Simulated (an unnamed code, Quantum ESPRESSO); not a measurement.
## YBS3 (Pm-3m): zone-centre phonons

Which modes does YBS3 (Pm-3m) have at the zone centre?

Program: Quantum ESPRESSO 8.0 development, patched. Level of theory: DFT LDA, scalar-relativistic, plane waves, PseudoDojo norm-conserving pseudopotentials. Results are calculated unless marked as measured.

The structure was built from a prototype and need not be the compound's stable phase.

## Step 1: The structure

The structure is cubic, space group Pm-3m (No. 221). The conventional cell has a = 4.093 Å, b = 4.093 Å, c = 4.093 Å, α = 90.00°, β = 90.00°, γ = 90.00°. Nearest to Y lie 12 S at 2.89 Å and 8 B at 3.54 Å. B has 6 S at 2.05 Å and 8 Y at 3.54 Å nearest. S has 2 B at 2.05 Å and 4 Y at 2.89 Å nearest. Farther neighbours and most contacts between anions are not listed.

## Step 2: A probe with smearing

Before anything dear is run, a loose run with smearing shows whether this is a metal and how far the cell is from rest.

File probe.in:

```
&control
   calculation = 'scf'
   prefix = 'x'
   outdir = './tmp'
   pseudo_dir = './pseudo'
   tprnfor = .true.
   tstress = .true.
   verbosity = 'high'
/
&system
   ibrav = 1
   celldm(1) = 7.73540492
   nat = 5
   ntyp = 3
   ecutwfc = 68.0
   occupations = 'smearing'
   smearing = 'gaussian'
   degauss = 0.01
/
&electrons
   conv_thr = 1.0d-07
   mixing_beta = 0.7
   electron_maxstep = 100
/
ATOMIC_SPECIES
 Y      88.9058  Y.upf
 B      10.8100  B.upf
 S      32.0600  S.upf
ATOMIC_POSITIONS crystal
 Y      0.000000000   0.000000000   0.000000000
 B      0.500000000   0.500000000   0.500000000
 S      0.500000000   0.500000000   0.000000000
 S      0.500000000   0.000000000   0.500000000
 S      0.000000000   0.500000000   0.500000000
K_POINTS automatic
 4 4 4 0 0 0
```

Launch:

```
OMP_NUM_THREADS=1 mpirun -n 4 pw.x -nk 4 -in probe.in > probe.out
```

The program printed:

```text
[banners, grids, parts of the stress and lines that vanish by symmetry left out]
Program PWSCF v.8.0dev
     bravais-lattice index     =            1
     lattice parameter (alat)  =       7.7354  a.u.
[...]
kinetic-energy cutoff     =      68.0000  Ry
     charge density cutoff     =     272.0000  Ry
     scf convergence threshold =      1.0E-07
[...]
Exchange-correlation= SLA-PW-NOGX-NOGC
                           (   1   4   0   0   0   0   0)
[...]
48 Sym. Ops., with inversion, found
[...]
(     0          1          0      )
                  (     0          0          1      )
[...]
(  0.0000000  1.0000000  0.0000000 )
                  (  0.0000000  0.0000000  1.0000000 )
[...]
(     0         -1          0      )
                  (     0          0          1      )
[...]
(  0.0000000  1.0000000  0.0000000 )
[...]
number of k points=    10  Gaussian smearing, width (Ry)=  0.0100
[...]
c_bands:  1 eigenvalues not converged
[...]
End of self-consistent calculation
[...]
the Fermi energy is    12.3323 ev
!    total energy              =    -154.17426706 Ry
[...]
convergence has been achieved in   8 iterations
[...]
atom    1 type  1   force =     0.00000000    0.00000000    0.00000000
     atom    2 type  2   force =     0.00000000    0.00000000    0.00000000
     atom    3 type  3   force =     0.00000000    0.00000000    0.00000000
     atom    4 type  3   force =     0.00000000    0.00000000    0.00000000
     atom    5 type  3   force =     0.00000000    0.00000000    0.00000000
[...]
Total force =     0.000000     Total SCF correction =     0.000000
[...]
total   stress  (Ry/bohr**3)                   (kbar)     P=      148.97
[...]
XML data file, charge density, pseudopotentials, collected wavefunctions

   JOB DONE.
```

Run time: 6.4 s. Hardware: 4 MPI ranks of Arm Neoverse V1, shared host; 25 s of CPU time.

Read from the output:

* volume per atom: 13.72 Å³
* pressure: 14.90 GPa
* gap on the k-mesh: 0 eV

No gap opens on this mesh, so smearing is kept; the start stands at 15 GPa.

## Step 3: Relaxing the cell and atoms

The harmonic expansion starts where the forces on the atoms vanish, and stress shifts the frequencies, so cell and atoms are relaxed with tight thresholds.

File relax.in:

```
&control
   calculation = 'vc-relax'
   prefix = 'x'
   outdir = './tmp'
   pseudo_dir = './pseudo'
   tprnfor = .true.
   tstress = .true.
   forc_conv_thr = 2.0d-05
   etot_conv_thr = 1.0d-07
   nstep = 40
/
&system
   ibrav = 1
   celldm(1) = 7.73540492
   nat = 5
   ntyp = 3
   ecutwfc = 68.0
   occupations = 'smearing'
   smearing = 'mv'
   degauss = 0.02
/
&electrons
   conv_thr = 1.0d-11
   mixing_beta = 0.7
   electron_maxstep = 100
/
&ions
/
&cell
   press_conv_thr = 0.2
/
ATOMIC_SPECIES
 Y      88.9058  Y.upf
 B      10.8100  B.upf
 S      32.0600  S.upf
ATOMIC_POSITIONS crystal
 Y      0.000000000   0.000000000   0.000000000
 B      0.500000000   0.500000000   0.500000000
 S      0.500000000   0.500000000   0.000000000
 S      0.500000000   0.000000000   0.500000000
 S      0.000000000   0.500000000   0.500000000
K_POINTS automatic
 6 6 6 0 0 0
```

Launch:

```
OMP_NUM_THREADS=1 mpirun -n 4 pw.x -nk 4 -in relax.in > relax.out
```

The program printed:

```text
[banners, grids, parts of the stress and lines that vanish by symmetry left out]
[banner, memory and clock lines left out]
Program PWSCF v.8.0dev

[...]
kinetic-energy cutoff     =      68.0000  Ry
     charge density cutoff     =     272.0000  Ry
     scf convergence threshold =      1.0E-11
[...]
energy convergence thresh.=      1.0E-07
     force convergence thresh. =      2.0E-05
     press convergence thresh. =      2.0E-01
     Exchange-correlation= SLA-PW-NOGX-NOGC
                           (   1   4   0   0   0   0   0)
[...]
48 Sym. Ops., with inversion, found
[...]
number of k points=    20  Marzari-Vanderbilt smearing, width (Ry)=  0.0200
[...]
c_bands: 1 eigenvalues not converged on the other pools
[...]
End of self-consistent calculation
[...]
the Fermi energy is    12.6413 ev
!    total energy              =    -154.16523986 Ry
[...]
convergence has been achieved in  12 iterations
[...]
atom    1 type  1   force =     0.00000000    0.00000000    0.00000000
     atom    2 type  2   force =     0.00000000    0.00000000    0.00000000
     atom    3 type  3   force =     0.00000000    0.00000000    0.00000000
     atom    4 type  3   force =     0.00000000    0.00000000    0.00000000
     atom    5 type  3   force =     0.00000000    0.00000000    0.00000000
     Total force =     0.000000     Total SCF correction =     0.000000
[...]
total   stress  (Ry/bohr**3)                   (kbar)     P=      158.59
[...]
number of bfgs steps    =   0
[...]
CELL_PARAMETERS (alat=  7.73540492)
[...]
ATOMIC_POSITIONS (crystal)
Y                0.0000000000        0.0000000000        0.0000000000
B                0.5000000000        0.5000000000        0.5000000000
S                0.5000000000        0.5000000000        0.0000000000
S                0.5000000000        0.0000000000        0.5000000000
[...]
New effective cutoffs (rho, wfc):  257.12   64.47
[...]
End of self-consistent calculation
[...]
the Fermi energy is    11.3268 ev
!    total energy              =    -154.18972869 Ry
[...]
convergence has been achieved in  11 iterations
[...]
atom    1 type  1   force =     0.00000000    0.00000000    0.00000000
     atom    2 type  2   force =     0.00000000    0.00000000    0.00000000
     atom    3 type  3   force =     0.00000000    0.00000000    0.00000000
     atom    4 type  3   force =     0.00000000    0.00000000    0.00000000
     atom    5 type  3   force =     0.00000000    0.00000000    0.00000000
     Total force =     0.000000     Total SCF correction =     0.000000
[...]
total   stress  (Ry/bohr**3)                   (kbar)     P=       36.36
[...]
number of bfgs steps    =   1
[...]
CELL_PARAMETERS (alat=  7.73540492)
[...]
ATOMIC_POSITIONS (crystal)
[...]
New effective cutoffs (rho, wfc):  252.87   63.41
[...]
End of self-consistent calculation
[...]
the Fermi energy is    10.9331 ev
!    total energy              =    -154.19148284 Ry
[...]
convergence has been achieved in  13 iterations
[...]
atom    1 type  1   force =     0.00000000    0.00000000    0.00000000
     atom    2 type  2   force =     0.00000000    0.00000000    0.00000000
     atom    3 type  3   force =     0.00000000    0.00000000    0.00000000
     atom    4 type  3   force =     0.00000000    0.00000000    0.00000000
[...]
Total force =     0.000000     Total SCF correction =     0.000000
[...]
total   stress  (Ry/bohr**3)                   (kbar)     P=        4.94
[...]
number of bfgs steps    =   2
[...]
CELL_PARAMETERS (alat=  7.73540492)
[...]
ATOMIC_POSITIONS (crystal)
[...]
New effective cutoffs (rho, wfc):  252.20   63.24
[...]
End of self-consistent calculation
[...]
the Fermi energy is    10.8711 ev
!    total energy              =    -154.19151862 Ry
[...]
convergence has been achieved in  11 iterations
[...]
Total force =     0.000000     Total SCF correction =     0.000000
[...]
total   stress  (Ry/bohr**3)                   (kbar)     P=        0.20
[...]
number of bfgs steps    =   3
[...]
CELL_PARAMETERS (alat=  7.73540492)
[...]
ATOMIC_POSITIONS (crystal)
[...]
New effective cutoffs (rho, wfc):  252.17   63.23
[...]
End of self-consistent calculation
[...]
the Fermi energy is    10.8685 ev
!    total energy              =    -154.19151868 Ry
[...]
convergence has been achieved in   8 iterations
[...]
atom    3 type  3   force =     0.00000000    0.00000000    0.00000000
     atom    4 type  3   force =     0.00000000    0.00000000    0.00000000
     atom    5 type  3   force =     0.00000000    0.00000000    0.00000000
     Total force =     0.000000     Total SCF correction =     0.000000
[...]
total   stress  (Ry/bohr**3)                   (kbar)     P=        0.00
[...]
bfgs converged in   5 scf cycles and   4 bfgs steps
[...]
End of BFGS Geometry Optimization
     Final enthalpy           =    -154.1915186761 Ry
     File ./tmp/x.bfgs deleted, as requested
[...]
CELL_PARAMETERS (alat=  7.73540492)
[...]
ATOMIC_POSITIONS (crystal)
[...]
S                0.5000000000        0.0000000000        0.5000000000
S                0.0000000000        0.5000000000        0.5000000000
[...]
Final scf calculation at the relaxed structure.
[...]
kinetic-energy cutoff     =      68.0000  Ry
     charge density cutoff     =     272.0000  Ry
     scf convergence threshold =      1.0E-13
[...]
press convergence thresh. =      2.0E-01
     Exchange-correlation= SLA-PW-NOGX-NOGC
                           (   1   4   0   0   0   0   0)
[...]
48 Sym. Ops., with inversion, found
[...]
number of k points=    20  Marzari-Vanderbilt smearing, width (Ry)=  0.0200
[...]
c_bands: 2 eigenvalues not converged on the other pools
[...]
End of self-consistent calculation
[...]
the Fermi energy is    10.8683 ev
!    total energy              =    -154.19203935 Ry
[...]
convergence has been achieved in  15 iterations
[...]
atom    1 type  1   force =     0.00000000    0.00000000    0.00000000
     atom    2 type  2   force =     0.00000000    0.00000000    0.00000000
     atom    3 type  3   force =     0.00000000    0.00000000    0.00000000
     atom    4 type  3   force =     0.00000000    0.00000000    0.00000000
     atom    5 type  3   force =     0.00000000    0.00000000    0.00000000
     Total force =     0.000000     Total SCF correction =     0.000000
[...]
total   stress  (Ry/bohr**3)                   (kbar)     P=        1.25
[...]
XML data file, charge density, pseudopotentials, collected wavefunctions
```

Run time: 67 s. Hardware: 4 MPI ranks.

The steps of the relaxation:

| step | energy less that of the first step (eV) | largest force (eV/Å) | pressure (GPa) | volume (Å³) |
| --- | --- | --- | --- | --- |
| 1 | 0.0000 | 0.0000 | 15.86 | 68.59 |
| 2 | -0.3332 | 0.0000 | 3.64 | 74.29 |
| 3 | -0.3571 | 0.0000 | 0.49 | 76.17 |
| 4 | -0.3575 | 0.0000 | 0.02 | 76.47 |
| 5 | -0.3575 | 0.0000 | 0.00 | 76.48 |
| 6 | -0.3646 | 0.0000 | 0.12 | 76.48 |

| conventional cell, symmetrised | before | after | change |
| --- | --- | --- | --- |
| a (Å) | 4.093 | 4.245 | +3.7 % |
| b (Å) | 4.093 | 4.245 | +3.7 % |
| c (Å) | 4.093 | 4.245 | +3.7 % |
| volume (Å³/atom) | 13.72 | 15.30 | +11.5 % |

The relaxed structure:

```xyz
5
Lattice="4.2448 0.0000 0.0000 0.0000 4.2448 0.0000 0.0000 0.0000 4.2448" Properties=species:S:1:pos:R:3 pbc="T T T"
Y     0.0000    0.0000    0.0000
B     2.1224    2.1224    2.1224
S     2.1224    2.1224    0.0000
S     2.1224    0.0000    2.1224
S     0.0000    2.1224    2.1224
```

The last row of the table of steps is pw.x's closing run on a basis chosen anew for the final cell, so its energy can jump.

Read from the output:

| Property | Result |
| --- | --- |
| volume per atom | 15.30 Å³ |
| pressure | 0.125 GPa |

The volume changes by +11.5 % from the cell with which this run began.

## Step 4: Relaxation

A variable-cell run keeps the plane waves of its start, so its end shows a stress on a fresh basis; a second run from that cell removes it.

Edit relax.in of step 3 so:

```diff
@@ -13,3 +13,3 @@
    ibrav = 1
-   celldm(1) = 7.73540492
+   celldm(1) = 8.02148188
    nat = 5
```

The program printed:

```text
[banners, grids, parts of the stress and lines that vanish by symmetry left out]
[banner, memory and clock lines left out]
Program PWSCF v.8.0dev

[...]
kinetic-energy cutoff     =      68.0000  Ry
     charge density cutoff     =     272.0000  Ry
     scf convergence threshold =      1.0E-11
[...]
energy convergence thresh.=      1.0E-07
     force convergence thresh. =      2.0E-05
     press convergence thresh. =      2.0E-01
     Exchange-correlation= SLA-PW-NOGX-NOGC
                           (   1   4   0   0   0   0   0)
[...]
48 Sym. Ops., with inversion, found
[...]
number of k points=    20  Marzari-Vanderbilt smearing, width (Ry)=  0.0200
[...]
c_bands: 2 eigenvalues not converged on the other pools
[...]
End of self-consistent calculation
[...]
the Fermi energy is    10.8683 ev
!    total energy              =    -154.19203935 Ry
[...]
convergence has been achieved in  12 iterations
[...]
atom    1 type  1   force =     0.00000000    0.00000000    0.00000000
     atom    2 type  2   force =     0.00000000    0.00000000    0.00000000
     atom    3 type  3   force =     0.00000000    0.00000000    0.00000000
     atom    4 type  3   force =     0.00000000    0.00000000    0.00000000
     atom    5 type  3   force =     0.00000000    0.00000000    0.00000000
     Total force =     0.000000     Total SCF correction =     0.000000
[...]
total   stress  (Ry/bohr**3)                   (kbar)     P=        1.25
[...]
number of bfgs steps    =   0
[...]
CELL_PARAMETERS (alat=  8.02148188)
[...]
ATOMIC_POSITIONS (crystal)
Y                0.0000000000        0.0000000000        0.0000000000
B                0.5000000000        0.5000000000        0.5000000000
S                0.5000000000        0.5000000000        0.0000000000
S                0.5000000000        0.0000000000        0.5000000000
[...]
New effective cutoffs (rho, wfc):  271.69   67.96
[...]
End of self-consistent calculation
[...]
the Fermi energy is    10.8584 ev
!    total energy              =    -154.19204133 Ry
[...]
convergence has been achieved in   7 iterations
[...]
atom    1 type  1   force =     0.00000000    0.00000000    0.00000000
     atom    2 type  2   force =     0.00000000    0.00000000    0.00000000
     atom    3 type  3   force =     0.00000000    0.00000000    0.00000000
     atom    4 type  3   force =     0.00000000    0.00000000    0.00000000
     atom    5 type  3   force =     0.00000000    0.00000000    0.00000000
     Total force =     0.000000     Total SCF correction =     0.000000
[...]
total   stress  (Ry/bohr**3)                   (kbar)     P=        0.51
[...]
number of bfgs steps    =   1
[...]
CELL_PARAMETERS (alat=  8.02148188)
[...]
ATOMIC_POSITIONS (crystal)
[...]
New effective cutoffs (rho, wfc):  271.61   67.94
[...]
End of self-consistent calculation
[...]
the Fermi energy is    10.8517 ev
!    total energy              =    -154.19204171 Ry
[...]
convergence has been achieved in   8 iterations
[...]
atom    1 type  1   force =     0.00000000    0.00000000    0.00000000
     atom    2 type  2   force =     0.00000000    0.00000000    0.00000000
     atom    3 type  3   force =     0.00000000    0.00000000    0.00000000
     atom    4 type  3   force =     0.00000000    0.00000000    0.00000000
[...]
Total force =     0.000000     Total SCF correction =     0.000000
[...]
total   stress  (Ry/bohr**3)                   (kbar)     P=        0.00
[...]
number of bfgs steps    =   2
[...]
small trust_radius: resetting bfgs history
[...]
CELL_PARAMETERS (alat=  8.02148188)
[...]
ATOMIC_POSITIONS (crystal)
[...]
New effective cutoffs (rho, wfc):  271.61   67.94
[...]
End of self-consistent calculation
[...]
the Fermi energy is    10.8517 ev
!    total energy              =    -154.19204171 Ry
[...]
convergence has been achieved in   1 iterations
[...]
atom    3 type  3   force =     0.00000000    0.00000000    0.00000000
     atom    4 type  3   force =     0.00000000    0.00000000    0.00000000
     atom    5 type  3   force =     0.00000000    0.00000000    0.00000000
     Total force =     0.000000     Total SCF correction =     0.000000
[...]
total   stress  (Ry/bohr**3)                   (kbar)     P=       -0.00
[...]
bfgs converged in   4 scf cycles and   3 bfgs steps
[...]
End of BFGS Geometry Optimization
     Final enthalpy           =    -154.1920417122 Ry
     File ./tmp/x.bfgs deleted, as requested
[...]
CELL_PARAMETERS (alat=  8.02148188)
[...]
ATOMIC_POSITIONS (crystal)
[...]
S                0.5000000000        0.0000000000        0.5000000000
S                0.0000000000        0.5000000000        0.5000000000
[...]
Final scf calculation at the relaxed structure.
[...]
kinetic-energy cutoff     =      68.0000  Ry
     charge density cutoff     =     272.0000  Ry
     scf convergence threshold =      1.0E-13
[...]
press convergence thresh. =      2.0E-01
     Exchange-correlation= SLA-PW-NOGX-NOGC
                           (   1   4   0   0   0   0   0)
[...]
48 Sym. Ops., with inversion, found
[...]
number of k points=    20  Marzari-Vanderbilt smearing, width (Ry)=  0.0200
[...]
c_bands: 1 eigenvalues not converged on the other pools
[...]
End of self-consistent calculation
[...]
the Fermi energy is    10.8517 ev
!    total energy              =    -154.19204414 Ry
[...]
convergence has been achieved in  14 iterations
[...]
atom    1 type  1   force =     0.00000000    0.00000000    0.00000000
     atom    2 type  2   force =     0.00000000    0.00000000    0.00000000
     atom    3 type  3   force =     0.00000000    0.00000000    0.00000000
     atom    4 type  3   force =     0.00000000    0.00000000    0.00000000
     atom    5 type  3   force =     0.00000000    0.00000000    0.00000000
     Total force =     0.000000     Total SCF correction =     0.000000
[...]
total   stress  (Ry/bohr**3)                   (kbar)     P=        0.01
[...]
XML data file, charge density, pseudopotentials, collected wavefunctions
```

Wall time 47 s (4 MPI ranks); 3.1 min of CPU time.

Little changed from the start: no atom moved by 0.005 Å and no cell edge by 0.1 %.

The last row of the table of steps is pw.x's closing run on a basis chosen anew for the final cell, so its energy can jump.

This step gave:

| Property | Result |
| --- | --- |
| volume per atom | 15.31 Å³ |
| pressure | 0.001 GPa |

## Step 5: Ground state

Perturbation theory inherits every error of the wavefunctions, so the threshold is set near the limit of the arithmetic. Smearing stays on, as the first look found no gap above 0.3 eV.

File scf.in:

```
&control
   calculation = 'scf'
   prefix = 'x'
   outdir = './tmp'
   pseudo_dir = './pseudo'
   tprnfor = .true.
   tstress = .true.
/
&system
   ibrav = 1
   celldm(1) = 8.02435277
   nat = 5
   ntyp = 3
   ecutwfc = 68.0
   occupations = 'smearing'
   smearing = 'mv'
   degauss = 0.02
/
&electrons
   conv_thr = 1.0d-12
   mixing_beta = 0.7
   electron_maxstep = 100
/
ATOMIC_SPECIES
 Y      88.9058  Y.upf
 B      10.8100  B.upf
 S      32.0600  S.upf
ATOMIC_POSITIONS crystal
 Y      0.000000000   0.000000000   0.000000000
 B      0.500000000   0.500000000   0.500000000
 S      0.500000000   0.500000000   0.000000000
 S      0.500000000   0.000000000   0.500000000
 S      0.000000000   0.500000000   0.500000000
K_POINTS automatic
 6 6 6 0 0 0
```

Launch:

```
OMP_NUM_THREADS=1 mpirun -n 4 pw.x -nk 4 -in scf.in > scf.out
```

The program printed:

```text
[banners, grids, parts of the stress and lines that vanish by symmetry left out]
[banner, memory and clock lines left out]
Program PWSCF v.8.0dev

[...]
kinetic-energy cutoff     =      68.0000  Ry
     charge density cutoff     =     272.0000  Ry
     scf convergence threshold =      1.0E-12
[...]
Exchange-correlation= SLA-PW-NOGX-NOGC
                           (   1   4   0   0   0   0   0)
[...]
48 Sym. Ops., with inversion, found
[...]
number of k points=    20  Marzari-Vanderbilt smearing, width (Ry)=  0.0200
[...]
c_bands: 2 eigenvalues not converged on the other pools
[...]
End of self-consistent calculation
[...]
the Fermi energy is    10.8517 ev
!    total energy              =    -154.19204414 Ry
[...]
convergence has been achieved in  13 iterations
[...]
atom    1 type  1   force =     0.00000000    0.00000000    0.00000000
     atom    2 type  2   force =     0.00000000    0.00000000    0.00000000
     atom    3 type  3   force =     0.00000000    0.00000000    0.00000000
     atom    4 type  3   force =     0.00000000    0.00000000    0.00000000
     atom    5 type  3   force =     0.00000000    0.00000000    0.00000000
     Total force =     0.000000     Total SCF correction =     0.000000
[...]
total   stress  (Ry/bohr**3)                   (kbar)     P=        0.01
[...]
XML data file, charge density, pseudopotentials, collected wavefunctions
```

Wall time 16 s (4 MPI ranks).

The cell stands at 0.001 GPa, close enough for phonons.

[end of part 1 of 3]

[Host names and launcher messages were left out of these logs when they were recorded.]

[Logs are printed without paths, hosts, clocks, repeated set-up lines and the standing remarks that a program may print on its own settings, such as how far it seeks lower states.]

[Hosts, paths, dates, database ids (printed as entryN), source tags and the programs' standing remarks are cut or masked in the printed files.]
